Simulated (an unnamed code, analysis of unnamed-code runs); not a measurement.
# Optical absorption of AlN (F-43m) with V_N

Aim: the independent-particle absorption of cells with V_N in several charge states. Model: a cell of 54 host atoms with 1 N taken out, relaxed beforehand.

Main program and level: unnamed code; plane-wave PAW DFT, PBE; independent-particle dielectric function of a defect supercell; PAW set soft_1.

**1. Starting point**

The cell holds 53 atoms: 27 Al and 26 N. Cell: a = 9.339 Å, b = 9.339 Å, c = 9.339 Å, α = 60.0°, β = 60.0°, γ = 60.0°. It derives from AlN (space group F-43m). Nearest the centre at fractional (0.417, 0.417, 0.417): Al28 at 1.90 Å, Al27 at 1.91 Å, Al32 at 1.91 Å, Al44 at 1.91 Å, N12 at 3.07 Å, N22 at 3.07 Å, N33 at 3.07 Å, N43 at 3.08 Å.

As a file:

```xyz
53
Lattice="0.0000 6.6037 6.6037 6.6037 0.0000 6.6037 6.6037 6.6037 0.0000" Properties=species:S:1:pos:R:3 pbc="T T T"
Al   -0.0069    0.0045   -0.0002
N     1.0968    1.1028    1.1038
Al    2.1976    2.2007    0.0074
N     3.2996    3.2985    1.1034
Al    4.4037    4.3968   -0.0006
N     5.4998    5.5025    1.0939
Al    2.1984    0.0113    2.2054
N     3.2999    1.1029    3.3069
Al    4.3958    2.2010    2.2055
N     5.5120    3.2991    3.2726
Al    6.6001    4.4124    2.1978
N     7.6730    5.5202    3.3340
Al    4.4035    0.0043    4.4105
N     5.5002    1.1084    5.5069
Al    6.6008    2.2093    4.4058
N     7.7343    3.2985    5.4947
Al    8.8091    4.4119    4.4067
N     9.9128    5.5023    5.5069
Al    0.0007    2.2008    2.2049
N     1.0970    3.2985    3.3064
Al    2.1986    4.3904    2.2051
N     3.3260    5.4866    3.3326
Al    4.4001    6.5939    2.1969
N     5.4875    7.7071    3.2702
Al    2.1988    2.2008    4.4029
N     3.2660    3.2990    5.5190
Al    4.4337    4.3328    4.4404
Al    6.5638    6.6757    4.4429
N     7.7366    7.7073    5.5193
Al    4.3994    2.2093    6.6076
N     5.4882    3.2987    7.7412
Al    6.5673    4.3319    6.5741
N     7.6738    5.4862    7.6806
Al    8.8098    6.5938    6.6065
N     9.8999    7.6958    7.7102
Al   -0.0069    4.3967    4.4106
N     1.0875    5.5025    5.5070
Al    2.1899    6.5939    4.4069
N     3.2630    7.7072    5.4946
Al    4.3999    8.7945    4.4070
N     5.5001    9.8971    5.5067
Al    2.1913    4.4123    6.6072
N     3.3273    5.5202    7.6802
Al    4.4360    6.6760    6.5711
N     5.5125    7.7074    7.7437
Al    6.6002    8.7950    6.6071
N     7.7037    9.9141    7.7104
Al    4.4002    4.4118    8.8163
N     5.5003    5.5023    9.9199
Al    6.5998    6.5935    8.8167
N     7.7037    7.6955    9.9066
Al    8.8020    8.8049    8.8085
N     9.9001    9.9136    9.9071
```

The cell's shortest repeat is 9.3 Å.

**2. The defect cell, charge 0, moment 1**

Transitions between the cell's levels are summed on a mesh, with many empty bands, at the relaxed structure of each charge.

Input file abs.q0_M1/input.yaml:

```yaml
crystal:
  lattice:
    - [0.0, 6.60374937, 6.60374937]
    - [6.60374937, 0.0, 6.60374937]
    - [6.60374937, 6.60374937, 0.0]
  atoms:
    - { symbol: Al, position: [0.00084645592, -0.00087317591, -0.00016627455] }
    - { symbol: "N", position: [0.08402304438, 0.08312573081, 0.0829670367] }
    - { symbol: Al, position: [0.00079688589, 0.00032815486, 0.33244969218] }
    - { symbol: "N", position: [0.08345666871, 0.08363532983, 0.41602736255] }
    - { symbol: Al, position: [-0.000571035, 0.0004844747, 0.66637054241] }
    - { symbol: "N", position: [0.08302806195, 0.08261431789, 0.75021542908] }
    - { symbol: Al, position: [0.00138183326, 0.33257280867, 0.00033187422] }
    - { symbol: "N", position: [0.08403288704, 0.41673154901, 0.0829757748] }
    - { symbol: Al, position: [0.00080975974, 0.33316408408, 0.33248387067] }
    - { symbol: "N", position: [0.08023655072, 0.41533409628, 0.41934998371] }
    - { symbol: Al, position: [0.00075627779, 0.33204748257, 0.66740547375] }
    - { symbol: "N", position: [0.08942999915, 0.41543208941, 0.74648380941] }
    - { symbol: Al, position: [0.00085635195, 0.66701988914, -0.00020131979] }
    - { symbol: "N", position: [0.08442589107, 0.7494782011, 0.08341330157] }
    - { symbol: Al, position: [0.00108217024, 0.66608793836, 0.3334672502] }
    - { symbol: "N", position: [0.08017489884, 0.75188120647, 0.41931265332] }
    - { symbol: Al, position: [0.0007200588, 0.66658488314, 0.66736913936] }
    - { symbol: "N", position: [0.08301816885, 0.75088906547, 0.75019208564] }
    - { symbol: Al, position: [0.3335179719, 0.00036445804, -0.00025326103] }
    - { symbol: "N", position: [0.41703200625, 0.08365886372, 0.08246321654] }
    - { symbol: Al, position: [0.33290254141, 0.00100821813, 0.33192556416] }
    - { symbol: "N", position: [0.41591207256, 0.08873380967, 0.41491276939] }
    - { symbol: Al, position: [0.33243489111, 0.00023484101, 0.66606937945] }
    - { symbol: "N", position: [0.41564758718, 0.07954948733, 0.75142530344] }
    - { symbol: Al, position: [0.33351882946, 0.3332092498, -0.00025244395] }
    - { symbol: "N", position: [0.42036740955, 0.41536291088, 0.0792029056] }
    - { symbol: Al, position: [0.32856162249, 0.34384114378, 0.32754564617] }
    - { symbol: Al, position: [0.3448685942, 0.32792030954, 0.66602809932] }
    - { symbol: "N", position: [0.41567135548, 0.42010625096, 0.75143297406] }
    - { symbol: Al, position: [0.33446891253, 0.66610795313, 8.291046e-05] }
    - { symbol: "N", position: [0.42034793328, 0.75189695555, 0.07917301793] }
    - { symbol: Al, position: [0.32850538905, 0.66699897679, 0.32747684151] }
    - { symbol: "N", position: [0.4159027261, 0.74716380848, 0.4148666046] }
    - { symbol: Al, position: [0.33242425655, 0.66799190474, 0.66606875347] }
    - { symbol: "N", position: [0.41688870584, 0.75066482554, 0.74847278869] }
    - { symbol: Al, position: [0.66735834844, 0.00053171517, -0.0015735624] }
    - { symbol: "N", position: [0.7512396978, 0.08267725068, 0.08199924714] }
    - { symbol: Al, position: [0.66710720622, 0.00022034665, 0.33140028834] }
    - { symbol: "N", position: [0.7525038774, 0.07953282655, 0.41458661231] }
    - { symbol: Al, position: [0.66641067456, 0.00093655921, 0.66533423982] }
    - { symbol: "N", position: [0.74985105565, 0.08401621085, 0.74885553251] }
    - { symbol: Al, position: [0.66842409132, 0.33210321786, -0.00027691621] }
    - { symbol: "N", position: [0.7475346333, 0.41546438095, 0.08838886976] }
    - { symbol: Al, position: [0.66713164062, 0.3279274685, 0.34380732127] }
    - { symbol: "N", position: [0.75250152961, 0.42012306225, 0.41462416654] }
    - { symbol: Al, position: [0.6664369912, 0.3340728359, 0.6653878913] }
    - { symbol: "N", position: [0.75114862853, 0.41642382685, 0.75013778357] }
    - { symbol: Al, position: [0.66840776381, 0.66664101597, -0.00032731121] }
    - { symbol: "N", position: [0.7512291525, 0.75092632641, 0.08197908561] }
    - { symbol: Al, position: [0.66708219298, 0.66802686384, 0.33137283094] }
    - { symbol: "N", position: [0.74944783155, 0.75069343926, 0.41587390303] }
    - { symbol: Al, position: [0.66715913604, 0.66670694021, 0.66616483853] }
    - { symbol: "N", position: [0.751131667, 0.74908583423, 0.75007857828] }
  host:
    repeats: [3, 3, 3]
    atoms:
      - { symbol: Al, position: [0.0, 0.0, 0.0] }
      - { symbol: "N", position: [0.25, 0.25, 0.25] }
basis:
  ecutwfc: 420
  xc_grid: 2
hamiltonian:
  xc: pbe
  pseudopotentials: { kind: paw, paw: { folder: soft_1 } }
kpoints:
  mp_grid: { grid: [1, 1, 1] }
magnetization:
  spin_polarized: true
  initial_magnetization: 1
  spin_locking: { lock_magnetization: hard }
scf:
  occupations: { method: fermi_dirac, width: 0.01 }
  max_iter: 60
  n_extra_bands: 116
output:
  optics:
    e_range: [0.0, 8.0]
    de: 0.025
    sigma: 0.1
    kdotp_interpolation: "off"
    nscf_kmesh: { grid: [2, 2, 2] }
checkpoint:
  read: "../q0_M1.relax_smeared.run"
```

Run with:

```bash
dft run input.yaml --threads 4 --pin off --max-ram 7536MiB --backend cpu --events-out ev --progress --plain --runs-dir out
```

Numbers of over 12 decimals in the logs are rounded to 6 here.

Log:

```text
[... repeated set-up lines and file paths are left out, and long positions are rounded to six places ...]
scf.n_extra_bands = 116 over 106 filled bands (N_el = 211.0): the run solves 222 bands
Engine: dft, aarch64-unknown-linux-gnu
Pseudopotentials: kind: paw
Pseudopotential: Al, paw, valence charge 3, recommended cutoff 420 eV (normal), soft_1/Al.paw
Pseudopotential: N, paw, valence charge 5, recommended cutoff 420 eV (normal), soft_1/N.paw
Functional definition: PBE
  parameter kappa = 0.804
  parameter beta = 0.066725
  exchange = pbe_x(kappa = kappa, mu = beta*pi^2/3)
  correlation = pbe_c(beta = beta)
Crystal: 53 atoms, lattice volume = 575.972 Å³
Basis set: ecut = 420 eV, 11191 PW (Γ), exchange–correlation on 128×128×128 points (8 copies of the dense FFT grid, shifted against one another)
Bands: 222, of which v1, the nominal top of the filled ones, is band 106 counted from 1 (105 counted from 0)
Symmetry: 1 space group operations
Space group: P1 (ITA 1), of the structure as read, at distance tolerance 8.3e-5 Å
Magnetic group: BNS 1.1 (UNI 1), of the structure as read, at distance tolerance 8.3e-5 Å
k-points: 1
Non-local potential: Al, projectors of the file, l = 0: 2, l = 1: 2, l = 2: 1
Non-local potential: N, projectors of the file, l = 0: 2, l = 1: 2, l = 2: 1
PAW form: soft (Blöchl's): semilocal exchange-correlation on the pseudo side does not see the compensation charge
PAW one-centre angular grid: Al, 110 points (default); XC on 64 Gauss nodes
PAW one-centre angular grid: N, 110 points (default); XC on 64 Gauss nodes
Initial density: read from a saved state, or passed on in memory by an earlier SCF of this step, an earlier step, the calling program or the single point that the run made first
Stability of the state it starts from, as read at its close in the collinear treatment: not read negative (Ritz values of 1 − χ₀K, real part plus size of imaginary part, from 1.0 to 1.3, by its mixing steps under no symmetry); [...]
Starting moments: Σ|m| = 1 μB on 53 of 53 sites; this step starts from the density that it was given
Initial wavefunctions: those read from a saved state, or passed on in memory by an earlier step or the calling program
Functional: x = pbe(κ = 0.804, μ = 0.219515), c = pbe(β = 0.066725)
iter 1 solved again at ethr=1.00e-12 eV; its pass at ethr=3.10e-3 eV (dr2=1.11e-9 eV) is discarded
SCF iter   1: F=—  HF=-24559.917367 eV  |F-HF|=—  |Δ(HF+E_count)|=         —  Δρ=3.13e-7 (↑3.13e-7 ↓2.17e-7)  dr2=1.09e-9  dr2_m=1.79e-10  M=1.000 μB ∫|m|=1.145 μB  β_m=0.30  ethr=1.00e-12  ⟨swp⟩=20.5  Hψ=5877  notcnv=0  defer=6
preconditioner: auto → Resta (q_TF=auto, 2.308 Å⁻¹)  ε∞=3.1  [insulator: Δε(μ)=0.776 eV  Ē_g=15.359 eV  σ=0.010 eV  W_gap=1.00  n_scr=112 (ndim 8)  ℏωp=22.5 eV  f_vac=0.000  D(μ)=0.00/eV (n_scr^D=0)  ε∞_Penn≈3.1]
spin=Collinear: Resta preconditioning applied to the charge; magnetization (m = ρ↑ − ρ↓) channel mixes plain (no charge-response kernel on spin).
SCF iter   2: F=—  HF=-24559.917367 eV  |F-HF|=—  |Δ(HF+E_count)|=  3.86e-10  Δρ=2.32e-7 (↑2.32e-7 ↓1.54e-7)  dr2=4.84e-10  dr2_m=1.13e-10  M=1.000 μB ∫|m|=1.145 μB  β_m=0.59  ethr=1.00e-12  ⟨swp⟩=2.5  Hψ=487  notcnv=0  defer=6
SCF iter   3: F=—  HF=-24559.917367 eV  |F-HF|=—  |Δ(HF+E_count)|=  6.91e-10  Δρ=1.03e-7 (↑1.03e-7 ↓6.45e-8)  dr2=1.19e-10  dr2_m=1.96e-11  M=1.000 μB ∫|m|=1.145 μB  β_m=0.63  ethr=1.00e-12  ⟨swp⟩=2.0  Hψ=463  notcnv=0  defer=6
SCF iter   4: F=-24559.917367 eV  HF=-24559.917367 eV  |F-HF|=0.00e0  |Δ(HF+E_count)|=  1.09e-10  Δρ=1.71e-8 (↑1.71e-8 ↓1.45e-8)  dr2=5.98e-12  dr2_m=2.67e-13  M=1.000 μB ∫|m|=1.145 μB  ethr=1.00e-12  ⟨swp⟩=14.5  Hψ=2138  notcnv=0
SCF 1 converged in 4 iterations: F = -24559.917367 eV  dr2 = 5.98e-12
[...]
NSCF: frozen V_eff on 8 k-points
SCF converged after 4 iterations
Stability checked in part: among states of this total moment the steps that led to this state did not find it unstable. No probe was made; neither looks for a lower state of another moment (fixed_total_moment; see scf.lower_state_search)
Magnetization: 1.0000 μB (106.0000 up, 105.0000 down)
Absolute magnetization: 1.1501 μB (∫|ρ↑−ρ↓|, with the PAW one-centre terms)
Spin contamination: 0.0069 ħ² per cell (⟨S²⟩ above its minimum at these occupations)
Per-site moments (μB) at R_I (Å): [(0.000447676, 0.785135), (-8.573483398119517e-5, 0.784633), (0.00195746, 0.781141), [... 50 left out ...]
Free energy (F): -24559.917367 eV
Harris-Foulkes:  -24559.917367 eV  (|F-HF|=0.00e0)
Internal energy: -24559.917367 eV  (E = F + TS)
E sigma→0 (E₀):  -24559.917367 eV
Fermi energy:    10.456173 (↑ 10.458430, ↓ 8.763340) eV
--- Per-component energies (eV) ---
  E_band       = 368.837841
  E_kinetic    = 4088.308720
  E_local      = -5748.751152  (includes V_loc(G=0)·N_el)
  E_nonlocal   = 1160.374006
  E_hartree    = 2148.704657
  E_xc         = -2605.219410
  E_vxc        = -2800.759863  (∫ρ·V_xc dr)
  E_paw        = -16011.846280  (= ΣΔE_a)
  E_vpaw       = -627.765493  (= ΣTr[D̂ρ^β])
  E_aug_tail   = 0.022307  (compensation charges beyond the density's cutoff)
  E_ewald      = -7591.510214
  E_smearing   = -0.000000  (= −TS)
  E_closure    = -0.000000  (closes the sum)
  Σ components = -24559.917367   (vs F -24559.917367, Δ=0.00e0)
--- Band table (eV) ---
  k-point 0 ↑: bands = ["-8.1205", "-6.8818", "-6.8814", "-6.8265", [... 214 left out ...] "21.2717", "22.2838", "22.2847", "22.3155"]
  k-point 0 ↓: bands = ["-8.1042", "-6.8517", "-6.8512", "-6.8032", [... 214 left out ...] "21.2906", "22.3288", "22.3304", "22.3403"]
```

Elapsed: 1.9 min, on 4 threads of Arm Neoverse V1, shared host; peak memory 2.9 GiB; 7.6 min of CPU time.

In the SCF lines HF is the Harris–Foulkes energy and dr2 the Hartree energy of the density residual, in eV; the loop may stop once dr2 is under the threshold and the program's other checks hold. Hψ counts applications of the Hamiltonian.

**3. The defect cell, charge +1**

The input abs.qp1/input.yaml repeats abs.q0_M1/input.yaml but for the atoms, which stand at this state's minimum, and these sections:

```yaml
total_charge: 1
checkpoint:
  read: "../qp1.relax_smeared.run"
```

Left out against it: magnetization.

Log:

```text
[...]
Warning: at least one further symmetry operation maps every atom of the structure, as the run holds it, onto an atom to within 1.54e-5 (fractional), and is not used: to satisfy it, and what else the atoms miss by up to 2.00e-5, twice [...]
[...]
Crystal: 53 atoms, lattice volume = 575.972 Å³
[...]
SCF 1 converged in 8 iterations: F = -24570.369254 eV  dr2 = 4.60e-17
[...]
NSCF: frozen V_eff on 8 k-points
[...]
SCF converged after 8 iterations
Free energy (F): -24570.369254 eV
[...]
Internal energy: -24570.369254 eV  (E = F + TS)
E sigma→0 (E₀):  -24570.369254 eV
Fermi energy:    8.765685 eV
[...]
--- Band table (eV) ---
[...]
```

Run time: 67 s. Hardware: 4 threads; peak memory 2.6 GiB.

[end of part 1 of 2]

[Logs are printed without paths, hosts, clocks, repeated set-up lines and the standing remarks that a program may print on its own settings, such as how far it seeks lower states.]

[Hosts, paths, dates, database ids (printed as entryN), source tags and the programs' standing remarks are cut or masked in the printed files.]

[For some hosts the program warned that the k-mesh of the response run may be too coarse for force constants and the static dielectric constant; such warnings are not shown here.]
